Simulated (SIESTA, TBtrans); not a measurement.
# Transport through 17 atomic layers of AlAs(001), As-terminated, between Au(100) leads (relaxed at zero bias, lead layers held)

Aim: how much does the transmission of 17 atomic layers of AlAs(001), As-terminated, between Au(100) leads (relaxed at zero bias, lead layers held) hang on the level of theory, and what does each level cost? The current runs along the third cell vector; the first and last atoms are layers of the leads.

Calculated with SIESTA 5.4.2 and TBtrans 5.4.2; PBE, numerical atomic orbitals (DZP), PseudoDojo norm-conserving files converted to PSML; other levels are named step by step, in the first sound run; inputs show where later runs differ.

## Step 1: The structure

The cell holds 43 atoms: 26 Au, 9 As and 8 Al. Its edges and angles: a = 4.170 Å, b = 4.170 Å, c = 50.544 Å, α = 90.0°, β = 90.0°, γ = 90.0°. Regions: left electrode layer, 8 atoms (8 Au); scattering region, 27 atoms (10 Au, 9 As and 8 Al); right electrode layer, 8 atoms (8 Au). The structure's axis is c.

## Step 2: Relaxation with the leads held

Contact distances set the coupling to the leads, so they are relaxed before any transport step; the lead layers are held so that they stay copies of the electrode cell.

RELAX.fdf reads:

```
SystemLabel RELAX
NumberOfAtoms 43
NumberOfSpecies 3
%block ChemicalSpeciesLabel
  1 79 Au
  2 33 As
  3 13 Al
%endblock ChemicalSpeciesLabel
LatticeConstant 1.0 Ang
%block LatticeVectors
  4.170000 0.000000 0.000000
  0.000000 4.170000 0.000000
  0.000000 0.000000 50.543867
%endblock LatticeVectors
AtomicCoordinatesFormat Ang
%block AtomicCoordinatesAndAtomicSpecies
  0.000000 0.000000 1.042500 1
  2.085000 2.085000 1.042500 1
  2.085000 0.000000 3.127500 1
  0.000000 2.085000 3.127500 1
  0.000000 0.000000 5.212500 1
  2.085000 2.085000 5.212500 1
  2.085000 0.000000 7.297500 1
  0.000000 2.085000 7.297500 1
  0.000000 0.000000 9.382500 1
  2.085000 2.085000 9.382500 1
  2.085000 0.000000 11.467500 1
  0.000000 2.085000 11.467500 1
  0.000000 0.000000 13.070521 2
  2.085000 0.000000 14.465385 3
  2.085000 2.085000 15.860249 2
  0.000000 2.085000 17.255113 3
  0.000000 0.000000 18.649977 2
  2.085000 0.000000 20.044841 3
  2.085000 2.085000 21.439705 2
  0.000000 2.085000 22.834569 3
  0.000000 0.000000 24.229434 2
  2.085000 0.000000 25.624298 3
  2.085000 2.085000 27.019162 2
  0.000000 2.085000 28.414026 3
  0.000000 0.000000 29.808890 2
  2.085000 0.000000 31.203754 3
  2.085000 2.085000 32.598618 2
  0.000000 2.085000 33.993482 3
  0.000000 0.000000 35.388347 2
  2.085000 0.000000 36.991367 1
  0.000000 2.085000 36.991367 1
  0.000000 0.000000 39.076367 1
  2.085000 2.085000 39.076367 1
  2.085000 0.000000 41.161367 1
  0.000000 2.085000 41.161367 1
  0.000000 0.000000 43.246367 1
  2.085000 2.085000 43.246367 1
  2.085000 0.000000 45.331367 1
  0.000000 2.085000 45.331367 1
  0.000000 0.000000 47.416367 1
  2.085000 2.085000 47.416367 1
  2.085000 0.000000 49.501367 1
  0.000000 2.085000 49.501367 1
%endblock AtomicCoordinatesAndAtomicSpecies
XC.Functional GGA
XC.Authors PBE
PAO.BasisSize DZP
PAO.EnergyShift 0.01 Ry
PAO.SplitNorm 0.15
Mesh.Cutoff 200 Ry
ElectronicTemperature 1200 K
Spin non-polarized
MaxSCFIterations 100
SCF.MustConverge false
SCF.DM.Tolerance 0.001
SCF.H.Tolerance 0.01 eV
SCF.Mixer.Method Pulay
SCF.Mixer.Weight 0.1
SCF.Mixer.History 8
WriteMullikenPop 1
%block kgrid.MonkhorstPack
  3 0 0 0.0
  0 3 0 0.0
  0 0 1 0.0
%endblock kgrid.MonkhorstPack
MD.TypeOfRun Broyden
MD.Steps 14
MD.MaxForceTol 0.1 eV/Ang
MD.MaxDispl 0.15 Ang
Geometry.Must.Converge false
WriteForces true
WriteMDXmol true
%block Geometry.Constraints
  atom [1 -- 8]
  atom [36 -- 43]
%endblock Geometry.Constraints
```

Started as:

```
$ OMP_NUM_THREADS=1 mpirun -n 4 siesta RELAX.fdf > relax.out
```

What it wrote:

```text
[set-up: chosen lines alone; mixer, timer, moment and ruler lines and repeats of a warning are left out throughout]
                           *  WELCOME TO SIESTA  *
reinit: Reading from file RELAX.fdf
reinit: System Label: RELAX
Semicore shell(s) with  8 electrons included in the valence for Au
Semicore shell(s) with 10 electrons included in the valence for As
%block PAO.Basis                 # Define Basis set
# WARNING: This information might be incomplete!
Au                    5                    # Species label, number of l-shells
 n=5   0   1                         # n, l, Nzeta
   2.437
   1.000
 n=6   0   2                         # n, l, Nzeta
   6.130      4.444
   1.000      1.000
 n=5   1   1                         # n, l, Nzeta
   2.867
   1.000
 n=6   1   1                         # n, l, Nzeta
   6.130
   1.000
 n=5   2   2                         # n, l, Nzeta
   4.668      3.122
   1.000      1.000
As                    4                    # Species label, number of l-shells
 n=4   0   2                         # n, l, Nzeta
   4.878      3.442
   1.000      1.000
 n=4   1   2                         # n, l, Nzeta
   6.330      4.543
   1.000      1.000
 n=3   2   1                         # n, l, Nzeta
   2.547
   1.000
 n=4   2   1                         # n, l, Nzeta
   6.330
   1.000
Al                    2                    # Species label, number of l-shells
 n=3   0   2                         # n, l, Nzeta
   6.130      4.449
   1.000      1.000
 n=3   1   2 P   1                   # n, l, Nzeta, Polarization, NzetaPol
   7.969      5.883
   1.000      1.000
%endblock PAO.Basis
siesta: System type = bulk
initatomlists: Number of atoms, orbitals, and projectors:     43   760   956
redata: Spin configuration                          = none
redata: Mesh Cutoff                                 =   200.0000 Ry
redata: Max. number of SCF Iter                     =      100
Total number of electrons:   653.000000
siesta: k-grid: Number of k-points = 5
  [ 1 -- 8 ]
  [ 36 -- 43 ]
                        Begin Broyden opt. move =      0
Attempting to read DM from file... Failed...
InitMesh: MESH = 36 x 36 x 432 = 559872
InitMesh: Mesh cutoff (required, used) =   200.000   201.898 Ry
[...]
iscf     Eharris(eV)        E_KS(eV)     FreeEng(eV)     dDmax    Ef(eV) dHmax(eV)
   scf:    1  -101981.093383  -121519.490381  -121521.023219  1.656779 -0.435541701.063124
   scf:    2  2921750.534732   828741.597223   828741.185368 30.974968-24.916367**********
   scf:    3   -59280.084946  -101988.468875  -101989.399783 31.936920 -0.859987772.941807
   scf:    4  -114127.173709  -121142.709873  -121143.279028 15.754265 -1.795737768.282744
   scf:    5  -133755.837329  -130813.843238  -130814.541489  2.730479 -2.394483135.969677
   scf:    6  -130870.888572  -131099.195700  -131099.716806  0.562639 -2.046302 97.851353
   scf:    7  -131223.234896  -131255.809836  -131256.387009  0.297046 -1.997761 21.552171
   scf:    8  -131237.121149  -131262.180178  -131262.717938  0.229699 -1.993207 27.532145
   scf:    9  -131278.542007  -131279.006336  -131279.564932  0.257743 -2.007895 21.940318
   scf:   10  -131277.615760  -131281.825780  -131282.375447  0.175853 -2.064416 19.789340
   scf:   11  -131270.114875  -131278.385214  -131278.936520  0.173081 -2.156511 26.410653
   scf:   12  -131291.833973  -131285.987717  -131286.515227  0.020410 -2.231758 17.656749
[... 108 or more further cycles, with the geometry moves between them ...]
   scf:    2   709831.263993   148796.586435   148795.939296 20.384009  0.635793**********
   scf:    3  -132821.089372  -131266.421795  -131266.877491 20.376203 -2.707219 41.208382
   scf:    4  -131294.275394  -131291.313500  -131291.801886  0.133429 -2.582457  4.435965
   scf:    5  -131291.155361  -131291.352940  -131291.840378  0.018209 -2.576215  4.070026
   scf:    6  -131291.601147  -131291.514396  -131292.003280  0.011068 -2.556504  2.495600
   scf:    7  -131291.600686  -131291.601843  -131292.092052  0.014649 -2.552011  1.487174
   scf:    8  -131291.642511  -131291.626460  -131292.117314  0.004460 -2.545792  0.816369
   scf:    9  -131291.640496  -131291.634968  -131292.125842  0.001976 -2.541123  0.419196
   scf:   10  -131291.636766  -131291.637598  -131292.128641  0.001788 -2.536514  0.062332
   scf:   11  -131291.637525  -131291.637612  -131292.128689  0.000487 -2.537138  0.033221
   scf:   12  -131291.637674  -131291.637648  -131292.128710  0.000201 -2.537105  0.010173
   scf:   13  -131291.637622  -131291.637636  -131292.128716  0.000187 -2.537030  0.005032
SCF Convergence by DM+H criterion
max |DM_out - DM_in|         :     0.0001871643
max |H_out - H_in|      (eV) :     0.0050323796
SCF cycle converged after 13 iterations
[...]
siesta: E_KS(eV) =          -131291.6376
[...]
Max    0.043593    constrained
[...]
outcoor: Relaxed atomic coordinates (Ang):
[...]
siesta: Final energy (eV):
siesta:  Band Struct. =  -20774.401407
siesta:       Kinetic =   48925.323862
siesta:       Hartree =  512303.172061
siesta:         Edftu =       0.000000
siesta:       Eso     =       0.000000
siesta:    Ext. field =       0.000000
siesta:         Exch. =  -23074.551231
siesta:         Corr. =   -1400.023332
siesta:     Bulk bias =       0.000000
siesta:   Exch.-corr. =  -24474.574563
siesta:  Ion-electron =-1076922.049789
siesta:       Ion-ion =  408876.490793
siesta:       Ekinion =       0.000000
siesta: D3 dispersion =       0.000000
siesta:         Total = -131291.637636
siesta:         Fermi =      -2.537030
[...]
WARNING: BASIS_ENTHALPY and BASIS_HARRIS_ENTHALPY files are deprecated. They will be removed in future releases.
[...]
Job completed
Job completed
```

Wall time 9.9 min (4 MPI ranks of Arm Neoverse V1, shared host); peak memory 1.1 GiB.

The steps of the relaxation:

| step | energy less that of the first step (eV) |
| --- | --- |
| 1 | 0.0000 |
| 2 | -0.1014 |
| 3 | -0.2572 |
| 4 | -0.2776 |
| 5 | -0.3358 |
| 6 | -0.3594 |
| 7 | -0.3632 |
| 8 | -0.3678 |

The atoms that moved most (Å):

| atom | dx | dy | dz | length |
| --- | --- | --- | --- | --- |
| Au31 | 0.000 | 0.000 | 0.218 | 0.218 |
| Au11 | 0.000 | 0.000 | -0.208 | 0.208 |
| As29 | 0.000 | 0.000 | -0.113 | 0.113 |
| As13 | 0.000 | 0.000 | 0.107 | 0.107 |
| Au33 | 0.000 | 0.000 | 0.088 | 0.088 |
| Au12 | 0.000 | 0.000 | 0.078 | 0.078 |
| Au30 | 0.000 | 0.000 | -0.077 | 0.077 |
| Au10 | 0.000 | 0.000 | -0.069 | 0.069 |

This step gave:

```yaml
free_energy: -131292.1287 eV
fermi_energy: -2.537 eV
orbitals: 760
largest_force_component_on_a_free_atom: 0.04359 eV/Å
geometry_steps: 9
```

The path lists 8 of the run's 9 geometries; the energy of the last one is missing from the table. From the first geometry to the last the energy changes by -0.373 eV.

## Step 3: Bulk run of the lead

This step: PBE, numerical atomic orbitals (DZP), PseudoDojo norm-conserving files converted to PSML; periodic bulk run (SIESTA 5.4.2).

System of this step: principal layer of the lead. The cell holds 8 atoms: 8 Au. Its edges and angles: a = 4.170 Å, b = 4.170 Å, c = 8.340 Å, α = 90.0°, β = 90.0°, γ = 90.0°. The structure's axis is c.

The half-infinite leads enter through self-energies, which come from the Hamiltonian of one bulk principal layer. This run also gives the lead's Fermi level, to which the junction is matched.

ELEC.fdf reads:

```
SystemLabel ELEC
NumberOfAtoms 8
NumberOfSpecies 3
%block ChemicalSpeciesLabel
  1 79 Au
  2 33 As
  3 13 Al
%endblock ChemicalSpeciesLabel
LatticeConstant 1.0 Ang
%block LatticeVectors
  4.170000 0.000000 0.000000
  0.000000 4.170000 0.000000
  0.000000 0.000000 8.340000
%endblock LatticeVectors
AtomicCoordinatesFormat Ang
%block AtomicCoordinatesAndAtomicSpecies
  0.000000 0.000000 1.042500 1
  2.085000 2.085000 1.042500 1
  2.085000 0.000000 3.127500 1
  0.000000 2.085000 3.127500 1
  0.000000 0.000000 5.212500 1
  2.085000 2.085000 5.212500 1
  2.085000 0.000000 7.297500 1
  0.000000 2.085000 7.297500 1
%endblock AtomicCoordinatesAndAtomicSpecies
XC.Functional GGA
XC.Authors PBE
PAO.BasisSize DZP
PAO.EnergyShift 0.01 Ry
PAO.SplitNorm 0.15
Mesh.Cutoff 300 Ry
ElectronicTemperature 300 K
Spin non-polarized
MaxSCFIterations 200
SCF.MustConverge true
SCF.DM.Tolerance 0.0001
SCF.H.Tolerance 0.001 eV
SCF.Mixer.Method Pulay
SCF.Mixer.Weight 0.05
SCF.Mixer.History 10
WriteMullikenPop 1
%block kgrid.MonkhorstPack
  6 0 0 0.0
  0 6 0 0.0
  0 0 12 0.0
%endblock kgrid.MonkhorstPack
Diag.ParallelOverK true
TS.HS.Save true
TS.DE.Save true
```

Started as:

```
$ OMP_NUM_THREADS=1 mpirun -n 4 siesta ELEC.fdf > periodic.lead.out
```

What it wrote:

```text
[set-up: chosen lines alone; mixer, timer, moment and ruler lines and repeats of a warning are left out throughout]
                           *  WELCOME TO SIESTA  *
reinit: Reading from file ELEC.fdf
reinit: System Label: ELEC
Semicore shell(s) with  8 electrons included in the valence for Au
Semicore shell(s) with 10 electrons included in the valence for As
%block PAO.Basis                 # Define Basis set
# WARNING: This information might be incomplete!
Au                    5                    # Species label, number of l-shells
 n=5   0   1                         # n, l, Nzeta
   2.437
   1.000
 n=6   0   2                         # n, l, Nzeta
   6.130      4.444
   1.000      1.000
 n=5   1   1                         # n, l, Nzeta
   2.867
   1.000
 n=6   1   1                         # n, l, Nzeta
   6.130
   1.000
 n=5   2   2                         # n, l, Nzeta
   4.668      3.122
   1.000      1.000
As                    4                    # Species label, number of l-shells
 n=4   0   2                         # n, l, Nzeta
   4.878      3.442
   1.000      1.000
 n=4   1   2                         # n, l, Nzeta
   6.330      4.543
   1.000      1.000
 n=3   2   1                         # n, l, Nzeta
   2.547
   1.000
 n=4   2   1                         # n, l, Nzeta
   6.330
   1.000
Al                    2                    # Species label, number of l-shells
 n=3   0   2                         # n, l, Nzeta
   6.130      4.449
   1.000      1.000
 n=3   1   2 P   1                   # n, l, Nzeta, Polarization, NzetaPol
   7.969      5.883
   1.000      1.000
%endblock PAO.Basis
siesta: System type = bulk
initatomlists: Number of atoms, orbitals, and projectors:      8   152   200
redata: Spin configuration                          = none
redata: Mesh Cutoff                                 =   300.0000 Ry
redata: Max. number of SCF Iter                     =      200
Total number of electrons:   152.000000
siesta: k-grid: Number of k-points = 240
Attempting to read DM from file... Failed...
InitMesh: MESH = 48 x 48 x 90 = 207360
InitMesh: Mesh cutoff (required, used) =   300.000   321.851 Ry
[...]
iscf     Eharris(eV)        E_KS(eV)     FreeEng(eV)     dDmax    Ef(eV) dHmax(eV)
   scf:    1   -32185.910798   -32225.055074   -32225.065596  1.796731  0.693016 11.990292
   scf:    2   -32236.641173   -32230.953244   -32230.963551  0.103014  0.419524 10.613905
   scf:    3   -32260.927681   -32251.847213   -32251.854933  0.662901 -1.443272  0.136670
   scf:    4   -32251.781225   -32251.820534   -32251.828362  0.018868 -1.514937  0.263518
   scf:    5   -32251.868657   -32251.850413   -32251.858054  0.016492 -1.559256  0.049754
   scf:    6   -32251.846700   -32251.849534   -32251.857133  0.007368 -1.545263  0.079564
   scf:    7   -32251.851424   -32251.850924   -32251.858540  0.005021 -1.556453  0.006072
mix: Pulay -- inversion failed, > SVD [rank/size] 4 / 6
   scf:    8   -32251.850933   -32251.850933   -32251.858547  0.000454 -1.555685  0.001430
   scf:    9   -32251.850932   -32251.850932   -32251.858547  0.000003 -1.555665  0.001424
   scf:   10   -32251.850932   -32251.850932   -32251.858547  0.000007 -1.555657  0.001343
   scf:   11   -32251.850933   -32251.850932   -32251.858547  0.000006 -1.555649  0.001265
   scf:   12   -32251.850932   -32251.850932   -32251.858548  0.000097 -1.555519  0.000104
SCF Convergence by DM+H criterion
max |DM_out - DM_in|         :     0.0000974669
max |H_out - H_in|      (eV) :     0.0001039716
SCF cycle converged after 12 iterations
[...]
siesta: E_KS(eV) =           -32251.8509
[...]
Max    0.027535    constrained
[...]
siesta: Final energy (eV):
siesta:  Band Struct. =   -5007.516818
siesta:       Kinetic =    9241.665178
siesta:       Hartree =    5919.500859
siesta:         Edftu =       0.000000
siesta:       Eso     =       0.000000
siesta:    Ext. field =       0.000000
siesta:         Exch. =   -5336.336898
siesta:         Corr. =    -329.981047
siesta:     Bulk bias =       0.000000
siesta:   Exch.-corr. =   -5666.317945
siesta:  Ion-electron =  -22022.385210
siesta:       Ion-ion =  -19724.313815
siesta:       Ekinion =       0.000000
siesta: D3 dispersion =       0.000000
siesta:         Total =  -32251.850932
siesta:         Fermi =      -1.555519
[...]
WARNING: BASIS_ENTHALPY and BASIS_HARRIS_ENTHALPY files are deprecated. They will be removed in future releases.
[...]
Mulliken Atomic Populations:
Atom #   charge [q] valence [e]  Species
     1     0.000000   19.000000  Au
     2     0.000000   19.000000  Au
     3    -0.000000   19.000000  Au
     4     0.000000   19.000000  Au
     5    -0.000000   19.000000  Au
     6     0.000000   19.000000  Au
     7    -0.000000   19.000000  Au
     8    -0.000000   19.000000  Au
--------------------
 Total    -0.000000
[...]
Job completed
Job completed
```

The job ended after 22 s (4 MPI ranks; peak memory 0.78 GiB).

Numbers from this step:

```yaml
free_energy: -32251.8585 eV
fermi_energy: -1.556 eV
orbitals: 152
largest_coupling_past_the_next_principal_layer: 0 eV
```

SIESTA lists orbital radii in bohr. The longest on the lead's atoms, 6.13 bohr, is 3.24 Å, so two such orbitals overlap up to 6.49 Å; the nearest atoms of layers two apart are 10.63 Å apart. The projectors of the pseudopotentials let the Hamiltonian reach a little farther than the overlap.

A principal layer may touch only the next one. The stored Hamiltonian has no element past the next layer.

(Continued in part 2 of 3.)

[Logs are printed without paths, hosts, clocks, repeated set-up lines and the standing remarks that a program may print on its own settings, such as how far it seeks lower states.]

[Hosts, paths, dates, database ids (printed as entryN), source tags and the programs' standing remarks are cut or masked in the printed files.]

[The hand estimate by Mott's formula is printed only where it lies within 25 % of the full integral.]
